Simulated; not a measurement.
# C2H4 on Mg(0001), hcp start, 2x2 cell: work function, bands and core levels, part 2 of 4

Wanted: core-level shifts and unfolded surface bands for C2H4 on Mg(0001), hcp start, 2x2 cell.

DFT, PBE, plane-wave PAW, default files, scalar-relativistic.

So far, work function, upper face (eV): step 2 (the clean face) 3.76.

### 3. Relaxation

System of this step: Mg8H2C. The cell holds 22 atoms: 4 H, 2 C and 16 Mg. Its edges and angles: a = 6.380 Å, b = 6.380 Å, c = 24.485 Å, α = 90.0°, β = 90.0°, γ = 60.0°. It derives from Mg. How the cell was made: adsorbate; added: C2H4; site: hcp; coverage 0.25 monolayer; cell: 2x2; on one face. Regions: ad, 6 atoms (4 H and 2 C); L1, 4 atoms (4 Mg); L2, 4 atoms (4 Mg); L3, 4 atoms (4 Mg); rest, 4 atoms (4 Mg). Vacuum lies along c.

The cut or typed positions aren't at rest, and spectra shift with geometry, so the relaxation comes first. 8 atoms are held to stand for the bulk. A dipole correction cancels the field between unlike faces.

File input.yaml:

```yaml
crystal:
  lattice:
    - [6.38, 0.0, 0.0]
    - [3.19, 5.5252420761, 0.0]
    - [0.0, 0.0, 24.485]
  atoms:
    - { symbol: H, position: [0.055367454, 0.499841875, 0.693690014] }
    - { symbol: H, position: [0.221525731, 0.166824792, 0.693690014] }
    - { symbol: H, position: [0.447577616, 0.499841875, 0.693690014] }
    - { symbol: H, position: [0.614502208, 0.166824792, 0.693690014] }
    - { symbol: C, position: [0.223286663, 0.333333333, 0.683479681] }
    - { symbol: C, position: [0.447528432, 0.333333333, 0.683479681] }
    - { symbol: Mg, position: [0.0, 0.0, 0.624259751] }
    - { symbol: Mg, position: [0.5, 0.0, 0.624259751] }
    - { symbol: Mg, position: [0.0, 0.5, 0.624259751] }
    - { symbol: Mg, position: [0.5, 0.5, 0.624259751] }
    - { symbol: Mg, position: [0.833333333, 0.333333333, 0.518276496] }
    - { symbol: Mg, position: [0.333333333, 0.333333333, 0.518276496] }
    - { symbol: Mg, position: [0.833333333, 0.833333333, 0.518276496] }
    - { symbol: Mg, position: [0.333333333, 0.833333333, 0.518276496] }
    - { symbol: Mg, position: [0.0, 0.0, 0.412293241] }
    - { symbol: Mg, position: [0.5, 0.0, 0.412293241] }
    - { symbol: Mg, position: [0.0, 0.5, 0.412293241] }
    - { symbol: Mg, position: [0.5, 0.5, 0.412293241] }
    - { symbol: Mg, position: [0.833333333, 0.333333333, 0.306309986] }
    - { symbol: Mg, position: [0.333333333, 0.333333333, 0.306309986] }
    - { symbol: Mg, position: [0.833333333, 0.833333333, 0.306309986] }
    - { symbol: Mg, position: [0.333333333, 0.833333333, 0.306309986] }
kpoints:
  mp_grid: { grid: [6, 6, 1] }
scf:
  occupations: { method: fermi_dirac, width: 0.05 }
  n_extra_bands: 17
hamiltonian:
  xc: pbe
  pseudopotentials: { kind: paw }
output:
  forces: true
  write_potential: true
  volumetric_format: []
efield:
  axis: 3
  dipole_correction: true
relax:
  f_tol: 0.03
  max_steps: 45
  constraints: [{ sites: [14, 15, 16, 17, 18, 19, 20, 21] }]
```

The run is started by

```console
$ dft run input.yaml --threads 8 --pin off --max-ram 20480MiB --backend cpu --events-out ev --progress --plain --runs-dir out
```

Numbers of over 12 decimals in the logs are rounded to 6 here.

Log:

```text
[...]
Crystal: 22 atoms, lattice volume = 863.122 Å³
Basis set: ecut = 420 eV, 16905 PW (Γ), exchange–correlation on 90×90×360 points (8 copies of the dense FFT grid, shifted against one another)
Bands: 103, of which v1, the nominal top of the filled ones, is band 86 counted from 1 (85 counted from 0)
Symmetry: 1 space group operations
[...]
k-points: 20 of 36 (time reversal used)
[...]
SCF iter   1: F=—  HF=-31341.023851 eV  |F-HF|=—  |Δ(HF+E_count)|=         —  Δρ=4.52e-3  dr2=4.70e-1  ethr=1.77e-3  p=0.046 e·Å  D=9.68e-3 V/Å  ΔV_dip=-0.24 eV  dr2_dipole=1.25e-1  V_vac-E_F(+/−)=3.64/3.88 eV  ⟨swp⟩=12.8  Hψ=10505  notcnv=0  defer=41
[...]
SCF iter   6: F=-31340.978000 eV  HF=-31340.978000 eV  |F-HF|=1.87e-7  |Δ(HF+E_count)|=   5.69e-6  Δρ=7.58e-6  dr2=1.32e-6  ethr=1.31e-8  p=0.029 e·Å  D=6.13e-3 V/Å  ΔV_dip=-0.15 eV  dr2_dipole=2.81e-7  V_vac-E_F(+/−)=3.61/3.76 eV  ⟨swp⟩=12.1  Hψ=17527  notcnv=0
SCF 1 converged in 6 iterations: F = -31340.978000 eV  dr2 = 1.32e-6
[...]
relax step   1: F+E_penalty+E_count = -31340.97800022 eV  Δ(F+E_penalty+E_count) = +0.000e0 eV  max|allowed force component| = 3.732e0 eV/Å  Δτ_max = 0.0000 Å  (6 SCF iters, dr2 threshold 2.25e-5 eV, accepted)
[...]
SCF iter   5: F=-31342.248332 eV  HF=-31342.248361 eV  |F-HF|=2.82e-5  |Δ(HF+E_count)|=   1.62e-5  Δρ=3.77e-5  dr2=3.71e-5  ethr=5.81e-8  p=0.046 e·Å  D=9.68e-3 V/Å  ΔV_dip=-0.24 eV  dr2_dipole=8.58e-6  V_vac-E_F(+/−)=3.53/3.76 eV  ⟨swp⟩=10.9  Hψ=16955  notcnv=0
SCF 2 converged in 5 iterations: F = -31342.248332 eV  dr2 = 3.71e-5
relax step   2: F+E_penalty+E_count = -31342.24833233 eV  Δ(F+E_penalty+E_count) = -1.270e0 eV  max|allowed force component| = 1.841e0 eV/Å  Δτ_max = 0.1947 Å  (5 SCF iters, dr2 threshold 1.00e-4 eV, accepted)
SCF iter   1: F=—  HF=-31343.017822 eV  |F-HF|=—  |Δ(HF+E_count)|=         —  Δρ=7.44e-3  dr2=3.32e-1  ethr=1.44e-3  p=0.046 e·Å  D=9.68e-3 V/Å  ΔV_dip=-0.24 eV  dr2_dipole=2.45e-3  V_vac-E_F(+/−)=3.51/3.75 eV  ⟨swp⟩=4.8  Hψ=4800  notcnv=0  defer=101
[...]
SCF iter   5: F=-31342.958816 eV  HF=-31342.958866 eV  |F-HF|=4.95e-5  |Δ(HF+E_count)|=   5.84e-6  Δρ=3.25e-5  dr2=4.71e-5  ethr=5.81e-8  p=0.067 e·Å  D=1.40e-2 V/Å  ΔV_dip=-0.34 eV  dr2_dipole=1.47e-5  V_vac-E_F(+/−)=3.40/3.74 eV  ⟨swp⟩=10.6  Hψ=16095  notcnv=0
SCF 3 converged in 5 iterations: F = -31342.958816 eV  dr2 = 4.71e-5
relax step   3: F+E_penalty+E_count = -31342.95881613 eV  Δ(F+E_penalty+E_count) = -7.105e-1 eV  max|allowed force component| = 1.037e0 eV/Å  Δτ_max = 0.1947 Å  (5 SCF iters, dr2 threshold 1.00e-4 eV, accepted)
[...]
relax step   4: F+E_penalty+E_count = -31343.16845215 eV  Δ(F+E_penalty+E_count) = -2.096e-1 eV  max|allowed force component| = 2.541e-1 eV/Å  Δτ_max = 0.2000 Å  (5 SCF iters, dr2 threshold 1.00e-4 eV, accepted)
[...]
relax step   5: F+E_penalty+E_count = -31343.22732974 eV  Δ(F+E_penalty+E_count) = -5.888e-2 eV  max|allowed force component| = 7.701e-2 eV/Å  Δτ_max = 0.2000 Å  (6 SCF iters, dr2 threshold 4.04e-6 eV, accepted)
[...]
relax step   6: F+E_penalty+E_count = -31343.23298069 eV  Δ(F+E_penalty+E_count) = -5.651e-3 eV  max|allowed force component| = 6.400e-2 eV/Å  Δτ_max = 0.0730 Å  (7 SCF iters, accepted)
[...]
relax step   7: F+E_penalty+E_count = -31343.23064047 eV  Δ(F+E_penalty+E_count) = +2.340e-3 eV  max|allowed force component| = 2.299e-1 eV/Å  Δτ_max = 0.0392 Å  (7 SCF iters, rejected (line search))
[...]
relax step   8: F+E_penalty+E_count = -31343.23401183 eV  Δ(F+E_penalty+E_count) = -1.031e-3 eV  max|allowed force component| = 2.087e-2 eV/Å  Δτ_max = 0.0196 Å  (5 SCF iters, accepted)
SCF iter   1: F=—  HF=-31343.239021 eV  |F-HF|=—  |Δ(HF+E_count)|=         —  Δρ=1.88e-3  dr2=2.31e-2  ethr=8.91e-5  p=0.056 e·Å  D=1.18e-2 V/Å  ΔV_dip=-0.29 eV  dr2_dipole=1.77e-3  V_vac-E_F(+/−)=3.43/3.72 eV  ⟨swp⟩=3.1  Hψ=3884  notcnv=0  defer=122
[...]
SCF iter   7: F=-31343.234479 eV  HF=-31343.234479 eV  |F-HF|=3.02e-10  |Δ(HF+E_count)|=   4.76e-8  Δρ=6.40e-7  dr2=8.62e-9  ethr=5.81e-11  p=0.056 e·Å  D=1.18e-2 V/Å  ΔV_dip=-0.29 eV  dr2_dipole=1.47e-10  V_vac-E_F(+/−)=3.43/3.72 eV  ⟨swp⟩=9.9  Hψ=11961  notcnv=0
SCF 9 converged in 7 iterations: F = -31343.234479 eV  dr2 = 8.62e-9
relax step   9: F+E_penalty+E_count = -31343.23447903 eV  Δ(F+E_penalty+E_count) = -4.672e-4 eV  max|allowed force component| = 7.307e-3 eV/Å  Δτ_max = 0.0320 Å  (7 SCF iters, accepted)
NSCF: frozen V_eff on 20 k-points
[...]
SCF converged after 7 iterations
Free energy (F): -31343.234479 eV
[...]
Internal energy: -31343.167601 eV  (E = F + TS)
E sigma→0 (E₀):  -31343.201040 eV
Entropy (-TS):   -0.066878 eV (-3.040 meV/atom)
Fermi energy:    0.710837 eV
Dipole field:    D = 0.011759 V/Å  (p = 0.056090 e·Å, saw-weighted, corrected)
Work function:   Φ+ = 3.4289 eV   Φ− = 3.7168 eV
[...]
--- Forces (eV/Å), atoms counted from 1 ---
  atom   1  H     -0.00206132     0.00166819     0.00178963
  atom   2  H     -0.00028923    -0.00014142     0.00193268
  atom   3  H     -0.00095379     0.00123799     0.00244298
  atom   4  H      0.00157090     0.00003331     0.00148753
  atom   5  C     -0.00583044    -0.00124938    -0.00627418
  atom   6  C      0.00669512    -0.00730703    -0.00688887
  atom   7  Mg     0.00027058    -0.00225242     0.00096803
  atom   8  Mg    -0.00003686    -0.00180817     0.00115244
  atom   9  Mg    -0.00185437     0.00074655     0.00074310
  atom  10  Mg     0.00166012     0.00139326     0.00031491
  atom  11  Mg    -0.00005481    -0.00125164     0.00030765
  atom  12  Mg     0.00006504    -0.00075093    -0.00037402
  atom  13  Mg    -0.00039626     0.00059363     0.00026800
  atom  14  Mg     0.00039182     0.00052147     0.00039598
  atom  15  Mg     0.00002402     0.00010662     0.05891917
  atom  16  Mg     0.00025781     0.05057429     0.01956667
  atom  17  Mg     0.02666989    -0.02078434     0.05046349
  atom  18  Mg    -0.02617275    -0.02089698     0.05034810
  atom  19  Mg    -0.00009866    -0.01578710    -0.05696689
  atom  20  Mg     0.00008270    -0.00860639    -0.02922660
  atom  21  Mg     0.00551236     0.01211867    -0.04569084
  atom  22  Mg    -0.00545122     0.01199219    -0.04568524
  max |Σ_I F_I| component: 1.50e-4 eV/Å
--- Band table (eV; the first three rows and the last of 20) ---
  k-point 0: bands = [... 82 lower, -0.4338, -0.3445, -0.2933, -0.2765, 0.0732, 0.4364, 0.9185, 1.0243, ... 13 higher]
  k-point 1: bands = [... 82 lower, -0.2247, -0.1565, 0.0862, 0.2940, 0.3766, 0.7356, 0.8405, 1.1589, ... 13 higher]
  k-point 2: bands = [... 82 lower, -0.1024, 0.2318, 0.4692, 0.7586, 0.8995, 1.0846, 1.6972, 1.8388, ... 13 higher]
  k-point 19: bands = [... 82 lower, -0.3377, 0.1517, 0.3688, 1.0902, 1.1190, 1.5240, 2.0409, 2.3191, ... 13 higher]
--- Relaxed structure (9 steps of the walk, 8 accepted, 0 SCFs on fresh bases) ---
  F+E_penalty+E_count = -31343.23447903 eV   max|allowed force component| = 7.307e-3 eV/Å
  atoms:
    - { symbol: H, position: [0.094799, 0.442952, 0.718894] }
    - { symbol: H, position: [0.247313, 0.125969, 0.721252] }
    - { symbol: H, position: [0.463621, 0.442946, 0.718850] }
    - { symbol: H, position: [0.627919, 0.125965, 0.721247] }
    - { symbol: C, position: [0.241122, 0.279283, 0.699244] }
    - { symbol: C, position: [0.480818, 0.279267, 0.699234] }
    - { symbol: Mg, position: [0.00390977, -0.00779289, 0.619872] }
    - { symbol: Mg, position: [0.486791, 0.026739, 0.628377] }
    - { symbol: Mg, position: [-0.00605898, 0.497647, 0.625450] }
    - { symbol: Mg, position: [0.508896, 0.497738, 0.625412] }
    - { symbol: Mg, position: [0.834322, 0.331566, 0.518521] }
    - { symbol: Mg, position: [0.331985, 0.336217, 0.518822] }
    - { symbol: Mg, position: [0.829680, 0.834082, 0.517517] }
    - { symbol: Mg, position: [0.336315, 0.834106, 0.517510] }
    - { symbol: Mg, position: [0.0, 0.0, 0.412293] }
    - { symbol: Mg, position: [0.5, 0.0, 0.412293] }
    - { symbol: Mg, position: [2.7755575615628914e-17, 0.500000, 0.412293] }
    - { symbol: Mg, position: [0.500000, 0.500000, 0.412293] }
    - { symbol: Mg, position: [0.833333, 0.333333, 0.306310] }
    - { symbol: Mg, position: [0.333333, 0.333333, 0.306310] }
    - { symbol: Mg, position: [0.833333, 0.833333333, 0.306310] }
    - { symbol: Mg, position: [0.333333, 0.833333333, 0.306310] }
```

It took 99 s on 8 threads of Intel Xeon at 2.60GHz (Ice Lake), shared host; peak memory 3.8 GiB; 13 min of CPU time.

The steps of the relaxation:

```
step  energy less that of the first step (eV)  largest force component (eV/Å)
   1                                   0.0000                          3.7317
   2                                  -1.2703                          1.8412
   3                                  -1.9808                          1.0372
   4                                  -2.1905                          0.2541
   5                                  -2.2493                          0.0770
   6                                  -2.2550                          0.0640
   7                                  -2.2526                          0.2299
   8                                  -2.2560                          0.0209
   9                                  -2.2565                          0.0073
```

Relaxation step 7 was tried and not accepted.

The atoms that moved most (Å):

```
atom      dx      dy      dz  length
  H4  -0.045  -0.226   0.675   0.713
  H2   0.034  -0.226   0.675   0.712
  H3  -0.079  -0.314   0.616   0.696
  H1   0.070  -0.314   0.617   0.696
  C5  -0.059  -0.299   0.386   0.492
  C6   0.040  -0.299   0.386   0.490
 Mg8   0.001   0.148   0.101   0.179
 Mg7   0.000  -0.043  -0.107   0.116
```

The relaxed structure:

```cif
data_structure
_symmetry_space_group_name_H-M 'P 1'
_symmetry_Int_Tables_number 1
_cell_length_a 6.3800
_cell_length_b 6.3800
_cell_length_c 24.4850
_cell_angle_alpha 90.000
_cell_angle_beta 90.000
_cell_angle_gamma 60.000
_cell_volume 863.12
loop_
_atom_site_label
_atom_site_type_symbol
_atom_site_fract_x
_atom_site_fract_y
_atom_site_fract_z
_atom_site_occupancy
H1 H 0.09480 0.44295 0.71889 1
H2 H 0.24731 0.12597 0.72125 1
H3 H 0.46362 0.44295 0.71885 1
H4 H 0.62792 0.12597 0.72125 1
C5 C 0.24112 0.27928 0.69924 1
C6 C 0.48082 0.27927 0.69923 1
Mg7 Mg 0.00391 0.99221 0.61987 1
Mg8 Mg 0.48679 0.02674 0.62838 1
Mg9 Mg 0.99394 0.49765 0.62545 1
Mg10 Mg 0.50890 0.49774 0.62541 1
Mg11 Mg 0.83432 0.33157 0.51852 1
Mg12 Mg 0.33199 0.33622 0.51882 1
Mg13 Mg 0.82968 0.83408 0.51752 1
Mg14 Mg 0.33631 0.83411 0.51751 1
Mg15 Mg 0.00000 0.00000 0.41229 1
Mg16 Mg 0.50000 0.00000 0.41229 1
Mg17 Mg 0.00000 0.50000 0.41229 1
Mg18 Mg 0.50000 0.50000 0.41229 1
Mg19 Mg 0.83333 0.33333 0.30631 1
Mg20 Mg 0.33333 0.33333 0.30631 1
Mg21 Mg 0.83333 0.83333 0.30631 1
Mg22 Mg 0.33333 0.83333 0.30631 1
```

Numbers from this step:

| Quantity | Value |
| --- | --- |
| free energy | -31343.2345 eV |
| energy at zero smearing | -31343.2010 eV |
| smearing term TS | 0.06688 eV |
| Fermi energy | 0.7108 eV |
| symmetry operations | 1 |
| work function, upper face | 3.429 eV |
| work function, lower face | 3.717 eV |

The relaxation ends 103 meV an atom lower, with a largest force component of 0.0073 eV/Å on the free atoms. Between step 2 and this run (22 atoms) the value for the work function, upper face moves from 3.76 eV to 3.43 eV (-9 %).

### 4. Layer-resolved bands, DOS and potential

The main run: bands along the zone's path, each state's share in the top and middle regions, the DOS and the planar potential. The cell holds 4 small cells, so the bands are unfolded.

File input.yaml:

```yaml
crystal:
  lattice:
    - [6.38, 0.0, 0.0]
    - [3.19, 5.5252420761, 0.0]
    - [0.0, 0.0, 24.485]
  atoms:
    - { symbol: H, position: [0.094798783, 0.4429517228, 0.7188935624] }
    - { symbol: H, position: [0.2473125264, 0.1259692029, 0.72125192] }
    - { symbol: H, position: [0.463620736, 0.4429455673, 0.7188496572] }
    - { symbol: H, position: [0.6279186796, 0.1259650901, 0.7212468553] }
    - { symbol: C, position: [0.2411215258, 0.2792833642, 0.6992442927] }
    - { symbol: C, position: [0.4808184341, 0.2792672521, 0.6992339988] }
    - { symbol: Mg, position: [0.0039097717, -0.0077928886, 0.619872096] }
    - { symbol: Mg, position: [0.4867908996, 0.0267393986, 0.6283771516] }
    - { symbol: Mg, position: [-0.0060589831, 0.4976470754, 0.6254500374] }
    - { symbol: Mg, position: [0.5088955545, 0.4977383279, 0.6254115881] }
    - { symbol: Mg, position: [0.8343220442, 0.3315663773, 0.5185210451] }
    - { symbol: Mg, position: [0.3319854096, 0.3362171425, 0.518822455] }
    - { symbol: Mg, position: [0.8296802672, 0.8340822105, 0.5175171061] }
    - { symbol: Mg, position: [0.3363145255, 0.8341063354, 0.5175098636] }
    - { symbol: Mg, position: [0.0, 0.0, 0.412293241] }
    - { symbol: Mg, position: [0.5, 0.0, 0.412293241] }
    - { symbol: Mg, position: [0.0, 0.5, 0.412293241] }
    - { symbol: Mg, position: [0.5, 0.5, 0.412293241] }
    - { symbol: Mg, position: [0.833333333, 0.333333333, 0.306309986] }
    - { symbol: Mg, position: [0.333333333, 0.333333333, 0.306309986] }
    - { symbol: Mg, position: [0.833333333, 0.833333333, 0.306309986] }
    - { symbol: Mg, position: [0.333333333, 0.833333333, 0.306309986] }
kpoints:
  mp_grid: { grid: [6, 6, 1] }
scf:
  occupations: { method: fermi_dirac, width: 0.05 }
  n_extra_bands: 25
hamiltonian:
  xc: pbe
  pseudopotentials: { kind: paw }
output:
  forces: true
  write_potential: true
  volumetric_format: []
  dos:
    projected:
      site_lists:
        adsorbate: [0, 1, 2, 3, 4, 5]
        layer_1: [6, 7, 8, 9]
        layer_2: [10, 11, 12, 13]
        layer_3: [14, 15, 16, 17]
        other_layers: [18, 19, 20, 21]
    de: 0.05
    e_range: [-30, 12]
    method: { smearing: { sigma: 0.15, scheme: gaussian } }
  eigenstates:
    kpoints:
      - [0.33333333, -0.33333333, 0.0]
      - [0.25, -0.375, 0.0]
      - [0.16666667, -0.41666667, 0.0]
      - [0.08333333, -0.45833333, 0.0]
      - [0.0, 0.5, 0.0]
      - [-0.08333333, 0.45833333, 0.0]
      # [... 29 more points ...]
      - [0.25, 0.5, 0.0]
      - [0.29166667, -0.41666667, 0.0]
    e_range: [-8.0, 4.0]
    unfold:
      supercell_matrix: [[2, 0, 0], [0, 2, 0], [0, 0, 1]]
      layers:
        axis: 3
        edges: [0.142945, 0.428614, 0.428714, 0.572035, 0.572135, 0.884615]
efield:
  axis: 3
  dipole_correction: true
```

Log:

```text
[...]
Crystal: 22 atoms, lattice volume = 863.122 Å³
Basis set: ecut = 420 eV, 16905 PW (Γ), exchange–correlation on 90×90×360 points (8 copies of the dense FFT grid, shifted against one another)
Bands: 111, of which v1, the nominal top of the filled ones, is band 86 counted from 1 (85 counted from 0)
Symmetry: 1 space group operations
[...]
k-points: 20 of 36 (time reversal used)
[...]
SCF iter   1: F=—  HF=-31343.253894 eV  |F-HF|=—  |Δ(HF+E_count)|=         —  Δρ=2.69e-3  dr2=2.17e-1  ethr=1.77e-3  p=0.041 e·Å  D=8.56e-3 V/Å  ΔV_dip=-0.21 eV  dr2_dipole=1.05e-2  V_vac-E_F(+/−)=3.59/3.81 eV  ⟨swp⟩=11.9  Hψ=11671  notcnv=0  defer=180
[...]
SCF iter   8: F=-31343.234480 eV  HF=-31343.234480 eV  |F-HF|=3.29e-9  |Δ(HF+E_count)|=   3.85e-8  Δρ=5.10e-7  dr2=5.06e-9  ethr=5.81e-11  p=0.056 e·Å  D=1.18e-2 V/Å  ΔV_dip=-0.29 eV  dr2_dipole=9.08e-11  V_vac-E_F(+/−)=3.43/3.72 eV  ⟨swp⟩=25.3  Hψ=16857  notcnv=0
WARN: efield: at this solve's end the planar-averaged density reaches 1.25e-5 e/Å³ inside the ramp window [0.9229, 0.1046] (bound 1e-5 e/Å³); the window's nearer edge stands 4.94 Å from this solve's nearest atom along the axis. Its work functions, free energy, forces, stress, dipole, levels and responses can be off, and this figure does not tell by how much. A short vacuum, a low `basis.ecutwfc` or `basis.ecutrho_ratio` and negative occupations (`scf.occupations.method`) can put density there. See the manual's quickstart, § The vacuum guard
SCF 1 converged in 8 iterations: F = -31343.234480 eV  dr2 = 5.06e-9
[...]
efield: sawtooth ramp at fractional position 0.9638 (kept from the solve that this one continues, or follows in the run), width 0.1000; the density the first Hamiltonian is built on has a dipole p = 0.056 e·Å; the dipole correction subtracts the counter field D = 1.18e-2 V/Å, which shifts the + side's vacuum level by -0.29 eV against the − side's; the planar-averaged density in the ramp window peaks in size at 1.2e-5 e/Å³
[...]
SCF converged after 8 iterations
Free energy (F): -31343.234480 eV
[...]
Internal energy: -31343.167602 eV  (E = F + TS)
E sigma→0 (E₀):  -31343.201041 eV
Entropy (-TS):   -0.066878 eV (-3.040 meV/atom)
Fermi energy:    0.714790 eV
Dipole field:    D = 0.011765 V/Å  (p = 0.056118 e·Å, saw-weighted, corrected)
Work function:   Φ+ = 3.4288 eV   Φ− = 3.7167 eV
[...]
Vacuum region:   at the solve's end the planar-averaged density reaches 1.25e-5 e/Å³ inside the ramp window [0.9229, 0.1046] (bound 1e-5 e/Å³)
[...]
--- Forces (eV/Å), atoms counted from 1 ---
  atom   1  H     -0.00206609     0.00166198     0.00178451
  atom   2  H     -0.00028703    -0.00013834     0.00193074
  atom   3  H     -0.00094855     0.00123228     0.00243813
  atom   4  H      0.00156896     0.00003591     0.00148640
  atom   5  C     -0.00584124    -0.00129868    -0.00623598
  atom   6  C      0.00670578    -0.00735693    -0.00684945
  atom   7  Mg     0.00027049    -0.00224100     0.00096186
  atom   8  Mg    -0.00003692    -0.00181524     0.00115310
  atom   9  Mg    -0.00186575     0.00074218     0.00073451
  atom  10  Mg     0.00167167     0.00138898     0.00030612
  atom  11  Mg    -0.00005463    -0.00124736     0.00031386
  atom  12  Mg     0.00006485    -0.00075157    -0.00037299
  atom  13  Mg    -0.00039980     0.00059173     0.00027724
  atom  14  Mg     0.00039534     0.00051981     0.00040516
  atom  15  Mg     0.00002405     0.00010591     0.05891851
  atom  16  Mg     0.00025777     0.05057352     0.01956657
  atom  17  Mg     0.02667007    -0.02078349     0.05046348
  atom  18  Mg    -0.02617294    -0.02089610     0.05034805
  atom  19  Mg    -0.00009869    -0.01578808    -0.05696670
  atom  20  Mg     0.00008273    -0.00860501    -0.02922633
  atom  21  Mg     0.00551455     0.01211851    -0.04569144
  atom  22  Mg    -0.00545341     0.01199199    -0.04568578
  max |Σ_I F_I| component: 5.96e-5 eV/Å
--- Band table (eV; the first three rows and the last of 20) ---
  k-point 0: bands = [... 82 lower, -0.4298, -0.3406, -0.2894, -0.2725, 0.0772, 0.4403, 0.9224, 1.0282, ... 21 higher]
  k-point 1: bands = [... 82 lower, -0.2207, -0.1525, 0.0901, 0.2979, 0.3806, 0.7396, 0.8445, 1.1629, ... 21 higher]
  k-point 2: bands = [... 82 lower, -0.0984, 0.2358, 0.4732, 0.7626, 0.9034, 1.0886, 1.7011, 1.8428, ... 21 higher]
  k-point 19: bands = [... 82 lower, -0.3338, 0.1557, 0.3728, 1.0942, 1.1229, 1.5279, 2.0448, 2.3231, ... 21 higher]
```

Elapsed: 56 s, on 8 threads; peak memory 5.3 GiB.

This step gave:

- Fermi energy: 0.7148 eV
- share of occupied states in no projected shell: 0.1843 of the occupied states in the window
- DOS at the Fermi level: 8.312 states/eV/cell

(Part 2 of 4 ends here.)

[Logs are printed without paths, hosts, clocks, repeated set-up lines and the standing remarks that a program may print on its own settings, such as how far it seeks lower states.]

[Hosts, paths, dates, database ids (printed as entryN), source tags and the programs' standing remarks are cut or masked in the printed files.]

[Maps of the electrostatic potential energy from the program leave out the sawtooth potential of an applied field or a dipole correction, so their vacuum need not be flat; work functions include it.]
